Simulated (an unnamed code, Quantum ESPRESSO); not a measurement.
# Band line-up of the CdS/ZnSe(110) superlattice, 5 + 5 layers, a = 5.723 Å, part 4 of 7

Aim: valence and conduction offsets of the CdS/ZnSe(110) superlattice, 5 + 5 layers, a = 5.723 Å from the line-up of mean potentials.

Quantum ESPRESSO 7.5; plane-wave DFT, LDA, GBRV ultrasoft pseudopotentials; cross-check by the unnamed code with PAW datasets.

So far. Step 3 (Self-consistent run of bulk CdS): The run needed 8 iterations to bring the estimated error under 1e-07 Ry.

## 8. Bands along a path of bulk ZnSe

Contents of b.bands.in:

```
&control
  prefix = 'b.bands'
  outdir = './out'
  pseudo_dir = './pseudo'
  calculation = 'bands'
/
&system
  ibrav = 0
  nat = 4
  ntyp = 2
  ecutwfc = 40
  ecutrho = 200
  occupations = 'smearing'
  smearing = 'fd'
  degauss = 0.002
  nbnd = 34
/
&electrons
  conv_thr = 1e-07
  mixing_beta = 0.5
  electron_maxstep = 120
/
ATOMIC_SPECIES
  Zn  65.3800  zn_lda_v1.uspp.F.UPF
  Se  78.9710  se_lda_v1.uspp.F.UPF
CELL_PARAMETERS angstrom
  5.72300000000000 0.00000000000000 0.00000000000000
  0.00000000000000 4.04677210873061 0.00000000000000
  0.00000000000000 0.00000000000000 4.04677210873061
ATOMIC_POSITIONS crystal
  Zn  0.000000000000 0.000000000000 0.000000000000
  Se  0.250000000000 0.500000000000 0.000000000000
  Zn  0.500000000000 0.500000000000 0.500000000000
  Se  0.750000000000 0.000000000000 0.500000000000
K_POINTS crystal_b
6
  0.0000000000 0.0000000000 0.0000000000 20
  1.0000000000 0.0000000000 0.0000000000 1
  0.0000000000 0.0000000000 0.0000000000 20
  0.5000000000 0.0000000000 0.5000000000 1
  0.0000000000 0.0000000000 0.0000000000 20
  0.0000000000 0.5000000000 0.5000000000 1
```

On the command line:

```console
> cp -r out/b.save out/b.bands.save
> cp out/b.xml out/b.bands.xml
> OMP_NUM_THREADS=1 mpirun -n 4 pw.x -nk 4 -in b.bands.in > b.bands.out
```

Log:

```text
[banner, memory and clock lines left out]
Program PWSCF v.7.5 starts

          URL

     Atomic positions and unit cell read from directory:
     ./out/b.bands.save/

     Found identity + ( -0.5000 -0.5000 -0.5000) symmetry
     This is a supercell, fractional translations are disabled
     Message from routine setup:
     using ibrav=0 with symmetry is DISCOURAGED, use correct ibrav instead

     G-vector sticks info

     bravais-lattice index     =            0
     lattice parameter (alat)  =      10.8149  a.u.
     unit-cell volume          =     632.4670 (a.u.)^3
     number of atoms/cell      =            4
     number of atomic types    =            2
     number of electrons       =        52.00
     number of Kohn-Sham states=           34
     kinetic-energy cutoff     =      40.0000  Ry
     charge density cutoff     =     200.0000  Ry
     Exchange-correlation= SLA  PZ   NOGX NOGC
                           (   1   1   0   0   0   0   0)

     celldm(1)=  10.814903  celldm(2)=   0.000000  celldm(3)=   0.000000
     celldm(4)=   0.000000  celldm(5)=   0.000000  celldm(6)=   0.000000

     crystal axes: (cart. coord. in units of alat)
               a(1) = (   1.000000   0.000000   0.000000 )
               a(2) = (   0.000000   0.707107   0.000000 )
               a(3) = (   0.000000   0.000000   0.707107 )

     reciprocal axes: (cart. coord. in units 2 pi/alat)
               b(1) = (  1.000000  0.000000  0.000000 )
               b(2) = (  0.000000  1.414214  0.000000 )
               b(3) = (  0.000000  0.000000  1.414214 )

     PseudoPot. # 1 for Zn read from file:
     ./pseudo/zn_lda_v1.uspp.F.UPF
     Pseudo is Ultrasoft, Zval = 20.0
     Generated by new atomic code, or converted to UPF format
     Using radial grid of  943 points,  6 beta functions with:
                l(1) =   0
                l(2) =   0
                l(3) =   1
                l(4) =   1
                l(5) =   2
                l(6) =   2
     Q(r) pseudized with  8 coefficients,  rinner =    1.100   1.100   1.100
                                                       1.100   1.100

     PseudoPot. # 2 for Se read from file:
     ./pseudo/se_lda_v1.uspp.F.UPF
     Pseudo is Ultrasoft + core correction, Zval =  6.0
     Generated by new atomic code, or converted to UPF format
     Using radial grid of  877 points,  6 beta functions with:
                l(1) =   0
                l(2) =   0
                l(3) =   1
                l(4) =   1
                l(5) =   2
                l(6) =   2
     Q(r) pseudized with  8 coefficients,  rinner =    1.300   1.300   1.300
                                                       1.300   1.300

     atomic species   valence    mass     pseudopotential
     Zn               20.00    65.38000     Zn( 1.00)
     Se                6.00    78.97100     Se( 1.00)

      8 Sym. Ops. (no inversion) found

   Cartesian axes

     site n.     atom                  positions (alat units)
         1        Zn     tau(   1) = (   0.0000000   0.0000000   0.0000000  )
         2        Se     tau(   2) = (   0.2500000   0.3535534   0.0000000  )
         3        Zn     tau(   3) = (   0.5000000   0.3535534   0.3535534  )
         4        Se     tau(   4) = (   0.7500000   0.0000000   0.3535534  )

     number of k points=    63  Fermi-Dirac smearing, width (Ry)=  0.0020
                       cart. coord. in units 2pi/alat
        k(    1) = (   0.0000000   0.0000000   0.0000000), wk =   0.0317460
        k(    2) = (   0.0500000   0.0000000   0.0000000), wk =   0.0317460
        k(    3) = (   0.1000000   0.0000000   0.0000000), wk =   0.0317460
        k(    4) = (   0.1500000   0.0000000   0.0000000), wk =   0.0317460
        k(    5) = (   0.2000000   0.0000000   0.0000000), wk =   0.0317460
        k(    6) = (   0.2500000   0.0000000   0.0000000), wk =   0.0317460
        k(    7) = (   0.3000000   0.0000000   0.0000000), wk =   0.0317460
        k(    8) = (   0.3500000   0.0000000   0.0000000), wk =   0.0317460
        k(    9) = (   0.4000000   0.0000000   0.0000000), wk =   0.0317460
        k(   10) = (   0.4500000   0.0000000   0.0000000), wk =   0.0317460
        k(   11) = (   0.5000000   0.0000000   0.0000000), wk =   0.0317460
        k(   12) = (   0.5500000   0.0000000   0.0000000), wk =   0.0317460
        k(   13) = (   0.6000000   0.0000000   0.0000000), wk =   0.0317460
        k(   14) = (   0.6500000   0.0000000   0.0000000), wk =   0.0317460
        k(   15) = (   0.7000000   0.0000000   0.0000000), wk =   0.0317460
        k(   16) = (   0.7500000   0.0000000   0.0000000), wk =   0.0317460
        k(   17) = (   0.8000000   0.0000000   0.0000000), wk =   0.0317460
        k(   18) = (   0.8500000   0.0000000   0.0000000), wk =   0.0317460
        k(   19) = (   0.9000000   0.0000000   0.0000000), wk =   0.0317460
        k(   20) = (   0.9500000   0.0000000   0.0000000), wk =   0.0317460
        k(   21) = (   1.0000000   0.0000000   0.0000000), wk =   0.0317460
        k(   22) = (   0.0000000   0.0000000   0.0000000), wk =   0.0317460
        k(   23) = (   0.0250000   0.0000000   0.0353553), wk =   0.0317460
        k(   24) = (   0.0500000   0.0000000   0.0707107), wk =   0.0317460
        k(   25) = (   0.0750000   0.0000000   0.1060660), wk =   0.0317460
        k(   26) = (   0.1000000   0.0000000   0.1414214), wk =   0.0317460
        k(   27) = (   0.1250000   0.0000000   0.1767767), wk =   0.0317460
        k(   28) = (   0.1500000   0.0000000   0.2121320), wk =   0.0317460
        k(   29) = (   0.1750000   0.0000000   0.2474874), wk =   0.0317460
        k(   30) = (   0.2000000   0.0000000   0.2828427), wk =   0.0317460
        k(   31) = (   0.2250000   0.0000000   0.3181981), wk =   0.0317460
        k(   32) = (   0.2500000   0.0000000   0.3535534), wk =   0.0317460
        k(   33) = (   0.2750000   0.0000000   0.3889087), wk =   0.0317460
        k(   34) = (   0.3000000   0.0000000   0.4242641), wk =   0.0317460
        k(   35) = (   0.3250000   0.0000000   0.4596194), wk =   0.0317460
        k(   36) = (   0.3500000   0.0000000   0.4949747), wk =   0.0317460
        k(   37) = (   0.3750000   0.0000000   0.5303301), wk =   0.0317460
        k(   38) = (   0.4000000   0.0000000   0.5656854), wk =   0.0317460
        k(   39) = (   0.4250000   0.0000000   0.6010408), wk =   0.0317460
        k(   40) = (   0.4500000   0.0000000   0.6363961), wk =   0.0317460
        k(   41) = (   0.4750000   0.0000000   0.6717514), wk =   0.0317460
        k(   42) = (   0.5000000   0.0000000   0.7071068), wk =   0.0317460
        k(   43) = (   0.0000000   0.0000000   0.0000000), wk =   0.0317460
[...]
13.9063  13.9063

          k = 0.0000 0.0000 0.0000 (  2725 PWs)   bands (ev):

  -118.7334-118.7334 -73.3653 -73.3652 -73.3652 -73.3651 -73.3651 -73.3651
    -7.4941  -6.4990  -0.9025  -0.9025  -0.9025  -0.8548  -0.6720  -0.6720
    -0.5651  -0.5651  -0.5207  -0.3994   0.9442   3.5470   3.5470   5.6508
     5.6510   5.6510   6.5602   8.5204   8.9657  11.3616  11.3616  11.3616
    15.1582  15.9334

          k = 0.0000 0.0354 0.0354 (  2721 PWs)   bands (ev):

  -118.7334-118.7334 -73.3653 -73.3652 -73.3652 -73.3651 -73.3651 -73.3651
    -7.4889  -6.4989  -0.9028  -0.9014  -0.9014  -0.8531  -0.6734  -0.6713
    -0.5656  -0.5648  -0.5213  -0.3964   0.9460   3.5315   3.5340   5.5168
     5.6322   5.6324   6.7003   8.5587   9.0015  11.3199  11.3895  11.3895
    15.2195  15.8550

          k = 0.0000 0.0707 0.0707 (  2717 PWs)   bands (ev):

  -118.7334-118.7334 -73.3653 -73.3652 -73.3652 -73.3651 -73.3651 -73.3651
    -7.4732  -6.4985  -0.9036  -0.8980  -0.8980  -0.8479  -0.6774  -0.6694
    -0.5669  -0.5640  -0.5233  -0.3879   0.9512   3.4872   3.4970   5.2352
     5.5777   5.5779   6.9989   8.6717   9.1069  11.2029  11.4718  11.4718
    15.3923  15.6533

          k = 0.0000 0.1061 0.1061 (  2711 PWs)   bands (ev):

  -118.7334-118.7334 -73.3653 -73.3652 -73.3652 -73.3651 -73.3651 -73.3651
    -7.4473  -6.4980  -0.9049  -0.8924  -0.8924  -0.8399  -0.6833  -0.6659
    -0.5692  -0.5627  -0.5265  -0.3750   0.9596   3.4195   3.4410   4.9135
     5.4910   5.4911   7.3469   8.8543   9.2757  11.0293  11.6048  11.6049
    15.3719  15.6203

          k = 0.0000 0.1414 0.1414 (  2705 PWs)   bands (ev):

  -118.7334-118.7334 -73.3653 -73.3652 -73.3652 -73.3651 -73.3651 -73.3651
    -7.4116  -6.4974  -0.9063  -0.8847  -0.8847  -0.8300  -0.6902  -0.6607
    -0.5721  -0.5609  -0.5313  -0.3593   0.9708   3.3361   3.3728   4.5835
     5.3773   5.3775   7.7087   9.0987   9.4987  10.8201  11.7834  11.7834
    15.0362  15.1407

          k = 0.0000 0.1768 0.1768 (  2705 PWs)   bands (ev):

  -118.7334-118.7334 -73.3653 -73.3652 -73.3652 -73.3651 -73.3651 -73.3651
    -7.3667  -6.4967  -0.9077  -0.8749  -0.8749  -0.8192  -0.6972  -0.6536
    -0.5756  -0.5586  -0.5375  -0.3422   0.9839   3.2459   3.3001   4.2552
     5.2427   5.2428   8.0685   9.3964   9.7644  10.5924  12.0015  12.0015
    14.5905  14.6657

          k = 0.0000 0.2121 0.2121 (  2705 PWs)   bands (ev):

  -118.7334-118.7334 -73.3653 -73.3652 -73.3652 -73.3651 -73.3651 -73.3651
    -7.3134  -6.4960  -0.9087  -0.8631  -0.8631  -0.8089  -0.7036  -0.6444
    -0.5794  -0.5559  -0.5453  -0.3255   0.9980   3.1576   3.2301   3.9329
     5.0931   5.0932   8.4142   9.7373  10.0587  10.3584  12.2532  12.2532
    14.0336  14.2793

          k = 0.0000 0.2475 0.2475 (  2689 PWs)   bands (ev):

  -118.7334-118.7334 -73.3653 -73.3652 -73.3652 -73.3651 -73.3651 -73.3651
    -7.2524  -6.4953  -0.9090  -0.8496  -0.8496  -0.8001  -0.7090  -0.6332
    -0.5832  -0.5548  -0.5530  -0.3106   1.0115   3.0792   3.1689   3.6184
     4.9341   4.9343   8.7327  10.1090  10.1269  10.3629  12.5330  12.5330
    13.4901  13.8998

          k = 0.0000 0.2828 0.2828 (  2693 PWs)   bands (ev):

  -118.7334-118.7334 -73.3653 -73.3652 -73.3652 -73.3651 -73.3651 -73.3651
    -7.1850  -6.4948  -0.9081  -0.8345  -0.8345  -0.7934  -0.7131  -0.6203
    -0.5864  -0.5659  -0.5497  -0.2989   1.0229   3.0176   3.1216   3.3129
     4.7708   4.7709   9.0083   9.9036  10.4908  10.6481  12.8361  12.8361
    12.9842  13.5589

          k = 0.0000 0.3182 0.3182 (  2705 PWs)   bands (ev):

  -118.7334-118.7334 -73.3652 -73.3652 -73.3652 -73.3651 -73.3651 -73.3651
    -7.1126  -6.4945  -0.9059  -0.8181  -0.8180  -0.7893  -0.7156  -0.6064
    -0.5885  -0.5783  -0.5464  -0.2914   1.0305   2.9783   3.0171   3.0918
     4.6072   4.6073   9.2238   9.6932  10.8320  10.8665  12.5682  13.1585
    13.1585  13.3062

          k = 0.0000 0.3536 0.3536 (  2703 PWs)   bands (ev):

  -118.7334-118.7334 -73.3652 -73.3652 -73.3652 -73.3651 -73.3651 -73.3651
    -7.0364  -6.4944  -0.9021  -0.8006  -0.8006  -0.7879  -0.7165  -0.5943
    -0.5899  -0.5887  -0.5429  -0.2889   1.0332   2.7320   2.9648   3.0816
     4.4471   4.4473   9.3600   9.5042  10.9518  10.9920  12.3831  13.2094
    13.4967  13.4967

          k = 0.0000 0.3889 0.3889 (  2697 PWs)   bands (ev):

  -118.7334-118.7334 -73.3652 -73.3652 -73.3652 -73.3651 -73.3651 -73.3651
    -6.9584  -6.4945  -0.8968  -0.7893  -0.7825  -0.7825  -0.7156  -0.6064
    -0.5861  -0.5783  -0.5394  -0.2914   1.0306   2.4585   2.9783   3.0918
     4.2937   4.2938   9.2995   9.4518  10.8320  10.8665  12.5682  13.3063
    13.7761  13.8475

          k = 0.0000 0.4243 0.4243 (  2701 PWs)   bands (ev):

  -118.7334-118.7334 -73.3652 -73.3652 -73.3652 -73.3652 -73.3651 -73.3651
    -6.8803  -6.4948  -0.8901  -0.7934  -0.7642  -0.7642  -0.7131  -0.6203
    -0.5795  -0.5659  -0.5360  -0.2989   1.0229   2.1978   3.0175   3.1216
     4.1495   4.1496   9.1417   9.4467  10.4909  10.6481  12.9842  13.5589
    13.9340  14.2081

          k = 0.0000 0.4596 0.4596 (  2693 PWs)   bands (ev):

  -118.7334-118.7334 -73.3652 -73.3652 -73.3652 -73.3652 -73.3652 -73.3651
    -6.8043  -6.4953  -0.8828  -0.8001  -0.7462  -0.7462  -0.7090  -0.6332
    -0.5676  -0.5548  -0.5328  -0.3106   1.0115   1.9516   3.0791   3.1689
     4.0168   4.0169   8.9975   9.3971  10.1090  10.3629  13.4901  13.8999
    14.1737  14.5752

          k = 0.0000 0.4950 0.4950 (  2701 PWs)   bands (ev):

  -118.7334-118.7334 -73.3652 -73.3652 -73.3652 -73.3652 -73.3652 -73.3651
    -6.7323  -6.4960  -0.8754  -0.8089  -0.7290  -0.7290  -0.7036  -0.6444
    -0.5495  -0.5453  -0.5298  -0.3255   0.9980   1.7221   3.1575   3.2301
     3.8976   3.8978   8.8714   9.3194   9.7373  10.0587  14.0336  14.2794
    14.4694  14.9447

          k = 0.0000 0.5303 0.5303 (  2709 PWs)   bands (ev):

  -118.7334-118.7334 -73.3653 -73.3652 -73.3652 -73.3652 -73.3652 -73.3652
    -6.6666  -6.4967  -0.8687  -0.8192  -0.7131  -0.7131  -0.6971  -0.6536
    -0.5375  -0.5272  -0.5249  -0.3422   0.9840   1.5123   3.2458   3.3001
     3.7938   3.7939   8.7642   9.2309   9.3964   9.7644  14.5905  14.6657
    14.7951  15.3109

          k = 0.0000 0.5657 0.5657 (  2697 PWs)   bands (ev):

  -118.7334-118.7334 -73.3653 -73.3653 -73.3652 -73.3652 -73.3652 -73.3652
    -6.6094  -6.4974  -0.8633  -0.8299  -0.6992  -0.6991  -0.6902  -0.6607
    -0.5313  -0.5249  -0.4947  -0.3593   0.9708   1.3263   3.3360   3.3728
     3.7066   3.7068   8.6764   9.0987   9.1448   9.4987  15.0363  15.1260
    15.1407  15.6649

          k = 0.0000 0.6010 0.6010 (  2691 PWs)   bands (ev):

  -118.7334-118.7334 -73.3653 -73.3653 -73.3652 -73.3652 -73.3652 -73.3652
    -6.5625  -6.4980  -0.8594  -0.8399  -0.6877  -0.6876  -0.6833  -0.6659
    -0.5266  -0.5231  -0.4617  -0.3751   0.9597   1.1693   3.4194   3.4410
     3.6375   3.6376   8.6081   8.8543   9.0702   9.2757  15.3719  15.4359
    15.6584  15.9924

          k = 0.0000 0.6364 0.6364 (  2692 PWs)   bands (ev):

  -118.7334-118.7334 -73.3653 -73.3653 -73.3652 -73.3652 -73.3652 -73.3652
    -6.5277  -6.4985  -0.8567  -0.8479  -0.6791  -0.6790  -0.6774  -0.6694
    -0.5233  -0.5218  -0.4306  -0.3879   0.9513   1.0483   3.4871   3.4971
     3.5874   3.5875   8.5594   8.6718   9.0133   9.1069  15.6534  15.6952
    16.1038  16.2697

          k = 0.0000 0.6718 0.6718 (  2708 PWs)   bands (ev):

  -118.7334-118.7334 -73.3653 -73.3653 -73.3652 -73.3652 -73.3652 -73.3652
    -6.5062  -6.4989  -0.8553  -0.8530  -0.6738  -0.6737  -0.6734  -0.6713
    -0.5213  -0.5210  -0.4078  -0.3964   0.9460   0.9710   3.5314   3.5340
     3.5570   3.5572   8.5302   8.5587   8.9777   9.0015  15.8551  15.8708
    16.4175  16.4625

          k = 0.0000 0.7071 0.7071 (  2724 PWs)   bands (ev):

  -118.7334-118.7334 -73.3653 -73.3653 -73.3652 -73.3652 -73.3652 -73.3652
    -6.4990  -6.4990  -0.8548  -0.8548  -0.6720  -0.6720  -0.6720  -0.6719
    -0.5207  -0.5207  -0.3994  -0.3994   0.9443   0.9443   3.5469   3.5469
     3.5470   3.5470   8.5204   8.5204   8.9657   8.9657  15.9335  15.9335
    16.5328  16.5328

     XML data file, pseudopotentials, collected wavefunctions

```

Numbers from this step:

- valence top, on the run's zero: 5.651 eV
- conduction bottom, on the run's zero: 6.560 eV
- gap by band count: 0.9093 eV

Band numbers count within the set of bands kept for display; the cell holds two formula units, so the X point along 001 folds onto the zone centre. Electronic bands along the path, in eV, zero at the Fermi level, which the smearing puts inside the gap; v1 is the highest filled band, c1 the lowest empty one:

| point | v4 | v3 | v2 | v1 | c1 | c2 | c3 | c4 |
| --- | --- | --- | --- | --- | --- | --- | --- | --- |
| L | -1.31 | -1.31 | -1.31 | -1.31 | 1.82 | 1.82 | 5.82 | 5.82 |
| halfway | -2.86 | -2.01 | -0.93 | -0.93 | 2.00 | 3.11 | 4.92 | 5.84 |
| Γ | -2.58 | -0.47 | -0.47 | -0.47 | 0.44 | 2.40 | 2.84 | 5.24 |
| halfway | -3.16 | -3.04 | -1.68 | -1.68 | 3.23 | 3.38 | 4.83 | 4.87 |
| X | -2.58 | -2.58 | -2.58 | -2.58 | 2.40 | 2.40 | 2.84 | 2.84 |

## 9. Electrostatic potential of bulk ZnSe

Contents of b.pot.in:

```
&inputpp
  prefix = 'b'
  outdir = './out'
  filplot = 'b.pot.dat'
  plot_num = 11
/
```

On the command line:

```console
> OMP_NUM_THREADS=1 mpirun -n 4 pp.x -in b.pot.in > b.pot.out
```

## 10. Macroscopic average of bulk ZnSe

Contents of b.avg.in:

```
1
b.pot.dat
1.0
40
3
7.6472909743
```

On the command line:

```console
> OMP_NUM_THREADS=1 average.x < b.avg.in > b.avg.out
```

This step gave:

| Quantity | Value |
| --- | --- |
| average.x's running mean over the crystal, on the run's own zero | 2.708 eV |
| mean potential by an exact Fourier window over the crystal, on the run's own zero | 2.708 eV |

[end of part 4 of 7]

[Logs are printed without paths, hosts, clocks, repeated set-up lines and the standing remarks that a program may print on its own settings, such as how far it seeks lower states.]

[Hosts, paths, dates, database ids (printed as entryN), source tags and the programs' standing remarks are cut or masked in the printed files.]

[Maps of the electrostatic potential energy from the unnamed code leave out the sawtooth potential of an applied field or a dipole correction, so their vacuum need not be flat; planar profiles and work functions include it.]
